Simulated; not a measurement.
# What other settings do to the phonons of TiGe (model cell, started as rocksalt type)

Aim: a phonon run on TiGe (model cell, started as rocksalt type) at the usual settings, then tests of other inputs against it.

Program: an electronic-structure code. Level of theory: DFT PBE, scalar-relativistic, plane waves, PAW. Results are calculated unless marked as measured.

The structure was built from a prototype and need not be the compound's stable phase.

## Step 1: The structure

It takes space group Fm-3m (No. 225, cubic). Conventional cell: a = 5.194 Å, b = 5.194 Å, c = 5.194 Å, α = 90.00°, β = 90.00°, γ = 90.00°. Ti has 6 Ge at 2.60 Å nearest. Ge has 6 Ti at 2.60 Å nearest. Farther neighbours are not listed.

## Step 2: Response at finite wavevector

The cell comes from relaxations at this level that are not shown. Stability and thermal properties need the whole zone. Linear response on a 4×4×4 q mesh gives force constants as far as a supercell of that size would.

input.yaml

```yaml
crystal:
  lattice:
    - [0.0, 2.5967582877, 2.5967582877]
    - [2.5967582877, 0.0, 2.5967582877]
    - [2.5967582877, 2.5967582877, 0.0]
  atoms:
    - { symbol: Ti, position: [0.0, 0.0, 0.0] }
    - { symbol: Ge, position: [0.5, 0.5, 0.5] }
kpoints:
  mp_grid: { grid: [12, 12, 12] }
hamiltonian:
  xc: pbe
scf:
  occupations: { method: methfessel_paxton, width: 0.15 }
output:
  eigenvalues: true
phonons:
  method: dfpt
  qmesh: [4, 4, 4]
  temperatures: { t_max: 1000, t_step: 50 }
  qpath:
    path:
      - [[0.0, 0.0, 0.0], [0.5, 0.0, 0.5], [0.625, 0.25, 0.625]]
      - [[0.375, 0.375, 0.75], [0.0, 0.0, 0.0], [0.5, 0.5, 0.5], [0.5, 0.25, 0.75], [0.5, 0.0, 0.5]]
    npoints: 10
```

The run is started by

```console
> dft run input.yaml --threads 4 --pin off --max-ram 7168MiB --backend cpu --events-out ev --progress --plain --runs-dir out
```

Numbers of over 12 decimals in the logs are rounded to 6 here.

What it wrote:

```text
Engine: dft, aarch64-unknown-linux-gnu
Pseudopotentials: kind: paw
Pseudopotential: Ti, paw, valence charge 12, recommended cutoff 420 eV (normal), Ti.paw
Pseudopotential: Ge, paw, valence charge 14, recommended cutoff 420 eV (normal), Ge.paw
Functional definition: PBE
  parameter kappa = 0.804
  parameter beta = 0.066725
  exchange = pbe_x(kappa = kappa, mu = beta*pi^2/3)
  correlation = pbe_c(beta = beta)
Crystal: 2 atoms, lattice volume = 35.021 Å³
Basis set: ecut = 420 eV, 701 PW (Γ), exchange–correlation on 50×50×50 points (8 copies of the dense FFT grid, shifted against one another)
Bands: 17, of which v1, the nominal top of the filled ones, is band 13 counted from 1 (12 counted from 0)
Symmetry: 48 space group operations
k-points: 72 of 1728
Non-local potential: Ti, projectors of the file, l = 0: 3, l = 1: 2, l = 2: 3, l = 3: 1
Non-local potential: Ge, projectors of the file, l = 0: 2, l = 1: 2, l = 2: 3, l = 3: 1
PAW form: soft (Blöchl's): semilocal exchange-correlation on the pseudo side does not see the compensation charge
PAW one-centre angular grid: Ti, 590 points (default); XC on 64 Gauss nodes
PAW one-centre angular grid: Ge, 590 points (default); XC on 64 Gauss nodes
Initial density: superposition of atomic densities (neutral atoms: chi_scale 0, normalization atom), corrected by the library's trained network
Initial wavefunctions: pseudopotential atomic-orbital guess
Functional: x = pbe(κ = 0.804, μ = 0.219515), c = pbe(β = 0.066725)
SCF iter   1: F=—  HF=-6795.602300 eV  |F-HF|=—  |Δ(HF+E_count)|=         —  Δρ=6.14e-3  dr2=1.35e-2  ethr=1.77e-3  ⟨swp⟩=4.5  Hψ=5051  notcnv=0
preconditioner: auto → Kerker (q_TF=auto, 2.596 Å⁻¹)  [metal: Δε(μ)=0.035 eV  Ē_g=16.943 eV  σ=0.150 eV  W_gap=0.19  n_scr=14 (ndim 8)  ℏωp=26.6 eV  f_vac=0.000  D(μ)=0.56/eV (n_scr^D=0)]
SCF iter   2: F=—  HF=-6795.601001 eV  |F-HF|=—  |Δ(HF+E_count)|=   1.30e-3  S|Δr|=    0.00e0  Δρ=3.57e-3  dr2=4.42e-3  ethr=5.18e-5  ⟨swp⟩=1.0  Hψ=1800  notcnv=0
SCF iter   3: F=—  HF=-6795.600595 eV  |F-HF|=—  |Δ(HF+E_count)|=   4.06e-4  S|Δr|=    0.00e0  Δρ=7.88e-4  dr2=2.21e-4  ethr=1.70e-5  ⟨swp⟩=2.9  Hψ=1885  notcnv=0
SCF iter   4: F=—  HF=-6795.600469 eV  |F-HF|=—  |Δ(HF+E_count)|=   1.26e-4  S|Δr|=    0.00e0  Δρ=2.58e-4  dr2=2.44e-5  ethr=8.52e-7  ⟨swp⟩=2.0  Hψ=1847  notcnv=0
SCF iter   5: F=—  HF=-6795.600465 eV  |F-HF|=—  |Δ(HF+E_count)|=   3.56e-6  S|Δr|=    0.00e0  Δρ=6.28e-5  dr2=1.09e-6  ethr=9.37e-8  ⟨swp⟩=3.0  Hψ=2112  notcnv=0
SCF iter   6: F=—  HF=-6795.600470 eV  |F-HF|=—  |Δ(HF+E_count)|=   5.19e-6  S|Δr|=    0.00e0  Δρ=1.39e-5  dr2=5.51e-8  ethr=4.19e-9  ⟨swp⟩=2.0  Hψ=1866  notcnv=0
SCF iter   7: F=—  HF=-6795.600470 eV  |F-HF|=—  |Δ(HF+E_count)|=   2.66e-9  S|Δr|=    0.00e0  Δρ=3.16e-6  dr2=2.94e-9  ethr=2.12e-10  ⟨swp⟩=2.0  Hψ=1859  notcnv=0
SCF iter   8: F=—  HF=-6795.600470 eV  |F-HF|=—  |Δ(HF+E_count)|=  4.38e-10  S|Δr|=    0.00e0  Δρ=8.49e-7  dr2=3.03e-10  ethr=1.13e-11  ⟨swp⟩=2.4  Hψ=2121  notcnv=0
SCF iter   9: F=-6795.600470 eV  HF=-6795.600470 eV  |F-HF|=9.09e-12  |Δ(HF+E_count)|=  1.00e-11  S|Δr|=    0.00e0  Δρ=2.00e-7  dr2=7.52e-12  ethr=1.00e-12  ⟨swp⟩=3.5  Hψ=5472  notcnv=0
SCF 1 converged in 9 iterations: F = -6795.600470 eV  dr2 = 7.52e-12
  greatest PAW one-centre occupation: 0.999 electrons in one spin orbital (limit 2), on the Ti atom at site 0 (counted from 0), in its partial waves of l = 0
Initial density: read from a saved state, or passed on in memory by an earlier SCF of this step, an earlier step, the calling program or the single point that the run made first
iter 1 solved again at ethr=8.68e-9 eV; its pass at ethr=3.10e-3 eV (dr2=2.26e-6 eV) is discarded
SCF iter   1: F=—  HF=-6795.600470 eV  |F-HF|=—  |Δ(HF+E_count)|=         —  Δρ=1.50e-7  dr2=4.88e-12  ethr=8.68e-9  ⟨swp⟩=3.0  Hψ=8545  notcnv=0
eigensolver tolerance schedule: the retry pair's looser diagonalisation over-reported the residual by 462720.50 of it (diagonalisation noise at an unbounded share of the residual, at the tolerance the schedule requests for it); recorded, not acted on — ethr = c·dr2/N_el stays at c = 1.0e-1
preconditioner: auto → Kerker (q_TF=auto, 2.596 Å⁻¹)  [metal: Δε(μ)=0.038 eV  Ē_g=16.854 eV  σ=0.150 eV  W_gap=0.21  n_scr=14 (ndim 8)  ℏωp=26.6 eV  f_vac=0.000  D(μ)=0.56/eV (n_scr^D=0)]
SCF iter   2: F=-6795.600470 eV  HF=-6795.600470 eV  |F-HF|=2.73e-12  |Δ(HF+E_count)|=   1.87e-9  S|Δr|=    0.00e0  Δρ=1.30e-7  dr2=3.96e-12  ethr=1.00e-12  ⟨swp⟩=4.4  Hψ=4093  notcnv=0
SCF 2 converged in 2 iterations: F = -6795.600470 eV  dr2 = 3.96e-12
phonons: the bands overlap, so this run is a metal and interpolates without the dipole-dipole term. If the crystal is really an insulator or semiconductor, its LO-TO splitting is missing
NSCF: frozen V_eff on 72 k-points
NSCF: frozen V_eff on 163 k-points
DFPT response loops at q = (0, 0, 0) (fractional): preconditioner auto → Kerker (q_TF=auto, 2.596 Å⁻¹) (partly filled bands, converged f_vac=0.000); β = 1.00, the filter's whole step (`scf.mixing.beta` (0.50) is not read by the response loops under this deck's `scf.mixing.preconditioner`; to damp them name `kerker` or `kerker_dos`, under which they read `scf.mixing.beta`, and type it under 1.00, their step now; both keys bind the ground state too); Broyden in place of MSR1
NSCF: frozen V_eff on 1872 k-points
DFPT response loops at q = (0, 0, 0.25) (fractional): mixed as the last ones told, above
NSCF: frozen V_eff on 952 k-points
DFPT response loops at q = (0, 0, -0.5) (fractional): mixed as the last ones told, above
NSCF: frozen V_eff on 1020 k-points
DFPT response loops at q = (0, 0.25, 0.25) (fractional): mixed as the last ones told, above
NSCF: frozen V_eff on 3456 k-points
DFPT response loops at q = (0, 0.25, -0.5) (fractional): mixed as the last ones told, above
NSCF: frozen V_eff on 1872 k-points
DFPT response loops at q = (0, 0.25, -0.25) (fractional): mixed as the last ones told, above
NSCF: frozen V_eff on 560 k-points
DFPT response loops at q = (0, -0.5, -0.5) (fractional): mixed as the last ones told, above
NSCF: frozen V_eff on 1020 k-points
DFPT response loops at q = (0.25, -0.5, -0.25) (fractional): mixed as the last ones told, above
SCF converged after 9 iterations
Stability not checked: this state was not tested for a lower state beside it, because cold or Methfessel-Paxton smearing, or corrected tetrahedra, fill the levels in a way that the test cannot read (fill_not_monotonic; see scf.lower_state_search)
Free energy (F): -6795.600470 eV
Harris-Foulkes:  -6795.600470 eV  (|F-HF|=9.09e-12)
Internal energy: -6795.601274 eV  (E = F + TS)
E sigma→0 (E₀):  -6795.600671 eV
Entropy (-TS):   0.000803 eV (0.402 meV/atom)
Fermi energy:    12.403533 eV
--- Per-component energies (eV) ---
  E_band       = -260.662014
  E_kinetic    = 384.909272
  E_local      = -2993.526558  (includes V_loc(G=0)·N_el)
  E_nonlocal   = 426.591211
  E_hartree    = 1296.125986
  E_xc         = -174.151688
  E_vxc        = -188.052118  (∫ρ·V_xc dr)
  E_paw        = -3066.898903  (= ΣΔE_a)
  E_vpaw       = -482.836256  (= ΣTr[D̂ρ^β])
  E_aug_tail   = 0.000353  (compensation charges beyond the density's cutoff)
  E_ewald      = -2668.650947
  E_smearing   = 0.000803  (= −TS)
  E_closure    = -0.000000  (closes the sum)
  Σ components = -6795.600470   (vs F -6795.600470, Δ=0.00e0)
--- Band table (eV; the first three rows and the last of 72) ---
  k-point 0: bands = [... 9 lower, 1.6112, 12.5001, 12.5001, 12.5001, 12.9166, 12.9166, 15.6038, 15.6038]
  k-point 1: bands = [... 9 lower, 1.7248, 12.2535, 12.4473, 12.4473, 12.7540, 12.7540, 15.2511, 15.9621]
  k-point 2: bands = [... 9 lower, 2.0594, 11.4772, 11.9742, 11.9742, 12.8504, 12.8504, 14.7077, 16.7418]
  k-point 71: bands = [... 9 lower, 4.6134, 9.5023, 9.5023, 10.3197, 14.0695, 14.0695, 14.1702, 14.5613]
--- Phonons (Γ-DFPT): 2 representative perturbations + reference (Σ response iterations 6) ---
  ASR residual: 6.892e-5 → 0.000e0 eV/Å²; symmetrization residual: 1.099e-5 eV/Å²
  ASR residual per site (eV/Å²): 6.89e-5 2.23e-5
  Γ frequencies (cm⁻¹): 0.00 0.00 0.00 286.91 286.91 286.91
--- Phonons (arbitrary-q DFPT): 8 irreducible q on the 4×4×4 mesh ---
  q = [0.0000, 0.0000, 0.0000] (star 1, of the zone-centre solve; hermiticity 2.52e-6, symmetrization 1.60e-12): -0.00 -0.00 0.00 286.91 286.91 286.91
  q = [0.0000, 0.0000, 0.2500] (star 8, 2 solved perturbations on 936 of 1728 k-point pairs; hermiticity 2.40e-6, symmetrization 1.30e-12): 102.81 102.81 134.06 261.58 261.58 279.38
  q = [0.0000, 0.0000, -0.5000] (star 4, 2 solved perturbations on 476 of 1728 k-point pairs; hermiticity 1.04e-13, symmetrization 5.71e-13): 189.57 189.57 205.73 205.73 212.53 268.19
  q = [0.0000, 0.2500, 0.2500] (star 6, 4 solved perturbations in 1608 linear systems a pass and spin channel, the states on 510 of 1728 k-point pairs; hermiticity 6.70e-7, symmetrization 1.33e-13): 63.59 63.59 183.35 232.13 275.07 275.07
  q = [0.0000, 0.2500, -0.5000] (star 24, 4 solved perturbations in 5328 linear systems a pass and spin channel, the states on 1728 of 1728 k-point pairs; hermiticity 1.51e-6, symmetrization 1.75e-13): 141.15 144.06 153.95 247.55 256.44 275.97
  q = [0.0000, 0.2500, -0.2500] (star 12, 4 solved perturbations in 2892 linear systems a pass and spin channel, the states on 936 of 1728 k-point pairs; hermiticity 2.54e-6, symmetrization 4.48e-13): 80.19 177.52 206.68 222.42 246.43 276.44
  q = [0.0000, -0.5000, -0.5000] (star 3, 4 solved perturbations in 886 linear systems a pass and spin channel, the states on 280 of 1728 k-point pairs; hermiticity 4.44e-6, symmetrization 5.88e-13): 90.75 98.21 98.21 264.31 264.31 271.11
  q = [0.2500, -0.5000, -0.2500] (star 6, 4 solved perturbations in 1544 linear systems a pass and spin channel, the states on 510 of 1728 k-point pairs; hermiticity 3.01e-6, symmetrization 4.62e-13): 102.20 102.20 201.48 233.91 271.14 271.14
  sum rule: each row above includes the acoustic sum rule's correction from the zone centre's row sums; it moved no ω² by more than (0.63 cm⁻¹)²
  mesh force constants: q→R imaginary residual 5.14e-18; ASR residual 6.892e-5 → 0.000e0 eV/Å²; symmetrization residual 7.105e-15 eV/Å²
  interpolated dispersion: 62 rows × 6 modes
  density of states and harmonic sums: on the 24×24×24 q-mesh, interpolated from the force constants of a 4×4×4 supercell (no non-analytic term)
  largest difference from the sums on the solved wave vectors: F 1.17e-2 eV, S 1.57e-5 and C_V 4.02e-6 eV/K
  zero-point energy: 0.073493 eV/cell   skipped modes (ω ≤ 0): 3   left out of the sums: 3.62e-5 of the cell's modes: C_V's classical limit lies that fraction below 3 k_B per atom; for a crystal, a wire or a layer, F and S can be off by more, and a phonons.interpolated_qmesh denser along its periods is the remedy for the sampling
```

It took 5.1 min on 4 threads of Arm Neoverse V1, shared host; peak memory 2.7 GiB; 20 min of CPU time.

Numbers from this step:

```yaml
volume_per_atom: 17.51 Å³
gap_on_the_k_mesh: 0 eV
sum_rule_residual_before_enforcement: 6.89e-5 eV/Å²
lowest_frequency_on_the_path: 0 cm⁻¹
point_group: m-3m
highest_frequency_on_the_path_or_at_a_solved_wavevector: 286.9 cm⁻¹
mean_frequency: 197.6 cm⁻¹
debye_temperature_second_moment: 388 K
logarithmic_mean_frequency: 182.8 cm⁻¹
highest_optical_mode_at_the_zone_centre_no_lo_to_term: 286.9 cm⁻¹
lowest_optical_zone_centre_mode: 286.9 cm⁻¹
lowest_mode_on_the_q_mesh_acoustic_modes_at_gamma_apart: 63.59 cm⁻¹
zero_point_energy_per_atom: 36.75 meV
heat_capacity_at_300_k: 22.98 J/(mol atoms K)
vibrational_entropy_at_300_k: 29.24 J/(mol atoms K)
```

Frequencies (cm⁻¹) solved at each irreducible wavevector; negative means imaginary. Frequencies by wavevector, by row:

| q in reciprocal lattice units | star | mode 1 | mode 2 | mode 3 | mode 4 | mode 5 | mode 6 |
| --- | --- | --- | --- | --- | --- | --- | --- |
| 0 0 0 | 1 | 0 | 0 | 0 | 286.9 | 286.9 | 286.9 |
| 0 0 0.25 | 8 | 102.8 | 102.8 | 134.1 | 261.6 | 261.6 | 279.4 |
| 0 0 -0.5 | 4 | 189.6 | 189.6 | 205.7 | 205.7 | 212.5 | 268.2 |
| 0 0.25 0.25 | 6 | 63.6 | 63.6 | 183.3 | 232.1 | 275.1 | 275.1 |
| 0 0.25 -0.5 | 24 | 141.2 | 144.1 | 153.9 | 247.6 | 256.4 | 276 |
| 0 0.25 -0.25 | 12 | 80.2 | 177.5 | 206.7 | 222.4 | 246.4 | 276.4 |
| 0 -0.5 -0.5 | 3 | 90.8 | 98.2 | 98.2 | 264.3 | 264.3 | 271.1 |
| 0.25 -0.5 -0.25 | 6 | 102.2 | 102.2 | 201.5 | 233.9 | 271.1 | 271.1 |

Symmetry leaves 8 wavevectors to solve. The lowest mode among them, the acoustic zeros apart, lies at q = (0, 0.25, 0.25) and is real, 63.6 cm⁻¹.

## Step 3: Test: response accuracy low

The change under test: response accuracy low. The key sets when the response loops end. Against the base run the input also has a 2×2×2 q mesh.

input.yaml: that of step 2 with these lines changed.

```diff
@@ -18,3 +18,3 @@
   method: dfpt
-  qmesh: [4, 4, 4]
+  qmesh: [2, 2, 2]
   temperatures: { t_max: 1000, t_step: 50 }
@@ -25 +25,2 @@
     npoints: 10
+  response_accuracy: low
```

What it wrote:

```text
[...]
Crystal: 2 atoms, lattice volume = 35.021 Å³
Basis set: ecut = 420 eV, 701 PW (Γ), exchange–correlation on 50×50×50 points (8 copies of the dense FFT grid, shifted against one another)
Bands: 17, of which v1, the nominal top of the filled ones, is band 13 counted from 1 (12 counted from 0)
Symmetry: 48 space group operations
k-points: 72 of 1728
[...]
SCF iter   1: F=—  HF=-6795.602300 eV  |F-HF|=—  |Δ(HF+E_count)|=         —  Δρ=6.14e-3  dr2=1.35e-2  ethr=1.77e-3  ⟨swp⟩=4.5  Hψ=5051  notcnv=0
[...]
SCF iter   9: F=-6795.600470 eV  HF=-6795.600470 eV  |F-HF|=9.09e-12  |Δ(HF+E_count)|=  1.00e-11  S|Δr|=    0.00e0  Δρ=2.00e-7  dr2=7.52e-12  ethr=1.00e-12  ⟨swp⟩=3.5  Hψ=5472  notcnv=0
SCF 1 converged in 9 iterations: F = -6795.600470 eV  dr2 = 7.52e-12
[...]
SCF iter   2: F=-6795.600470 eV  HF=-6795.600470 eV  |F-HF|=2.73e-12  |Δ(HF+E_count)|=   1.87e-9  S|Δr|=    0.00e0  Δρ=1.30e-7  dr2=3.96e-12  ethr=1.00e-12  ⟨swp⟩=4.4  Hψ=4093  notcnv=0
SCF 2 converged in 2 iterations: F = -6795.600470 eV  dr2 = 3.96e-12
[...]
NSCF: frozen V_eff on 72 k-points
[...]
SCF converged after 9 iterations
[...]
Free energy (F): -6795.600470 eV
[...]
Internal energy: -6795.601274 eV  (E = F + TS)
E sigma→0 (E₀):  -6795.600671 eV
Entropy (-TS):   0.000803 eV (0.402 meV/atom)
Fermi energy:    12.403533 eV
[...]
--- Band table (eV; the first three rows and the last of 72) ---
  k-point 0: bands = [... 9 lower, 1.6112, 12.5001, 12.5001, 12.5001, 12.9166, 12.9166, 15.6038, 15.6038]
  k-point 1: bands = [... 9 lower, 1.7248, 12.2535, 12.4473, 12.4473, 12.7540, 12.7540, 15.2511, 15.9621]
  k-point 2: bands = [... 9 lower, 2.0594, 11.4772, 11.9742, 11.9742, 12.8504, 12.8504, 14.7077, 16.7418]
  k-point 71: bands = [... 9 lower, 4.6134, 9.5023, 9.5023, 10.3197, 14.0695, 14.0695, 14.1702, 14.5613]
[...]
ASR residual: 6.641e-5 → 0.000e0 eV/Å²; symmetrization residual: 7.843e-6 eV/Å²
  ASR residual per site (eV/Å²): 6.64e-5 1.82e-5
  Γ frequencies (cm⁻¹): 0.00 0.00 0.00 286.91 286.91 286.91
--- Phonons (arbitrary-q DFPT): 3 irreducible q on the 2×2×2 mesh ---
[...]
interpolated dispersion: 62 rows × 6 modes
[...]
```

Elapsed: 44 s, on 4 threads; peak memory 1 GiB; 2.8 min of CPU time.

This step gave:

```
sum-rule residual before enforcement                  : 6.64e-5 eV/Å²
mean frequency                                        : 196.6 cm⁻¹
Debye temperature (second moment)                     : 385 K
logarithmic mean frequency                            : 183.6 cm⁻¹
lowest mode on the q mesh (acoustic modes at Γ apart) : 90.75 cm⁻¹
zero-point energy per atom                            : 36.57 meV
heat capacity at 300 K                                : 23.02 J/(mol atoms K)
vibrational entropy at 300 K                          : 29.11 J/(mol atoms K)
```

Frequencies (cm⁻¹) solved at each irreducible wavevector; negative means imaginary. Frequencies by wavevector, by row:

| q in reciprocal lattice units | star | mode 1 | mode 2 | mode 3 | mode 4 | mode 5 | mode 6 |
| --- | --- | --- | --- | --- | --- | --- | --- |
| 0 0 0 | 1 | 0 | 0 | 0 | 286.9 | 286.9 | 286.9 |
| 0 0 -0.5 | 4 | 189.6 | 189.6 | 205.7 | 205.7 | 212.5 | 268.2 |
| 0 -0.5 -0.5 | 3 | 90.8 | 98.2 | 98.2 | 264.3 | 264.3 | 271.1 |

Patterns of degenerate modes are one choice out of their space. Modes at Γ, with each element's share of the kinetic energy:

| mode | frequency (cm⁻¹) | symmetry | Ti % | Ge % |
| --- | --- | --- | --- | --- |
| 1 | 0.0 | acoustic | 40 | 60 |
| 2 | 0.0 | acoustic | 40 | 60 |
| 3 | 0.0 | acoustic | 40 | 60 |
| 4 | 286.9 | T1u | 60 | 40 |
| 5 | 286.9 | T1u | 60 | 40 |
| 6 | 286.9 | T1u | 60 | 40 |

Displacements in mode 4 (286.9 cm⁻¹), the largest set to 1:
```
Ti1  0.00 -0.14  1.00
Ge2  0.00  0.09 -0.66
```

With response accuracy low the modes at Γ move by less than 0.1 cm⁻¹.

(Part 1 of 2 ends here.)

[Logs are printed without paths, hosts, clocks, repeated set-up lines and the standing remarks that a program may print on its own settings, such as how far it seeks lower states.]

[Hosts, paths, dates, database ids (printed as entryN), source tags and the programs' standing remarks are cut or masked in the printed files.]
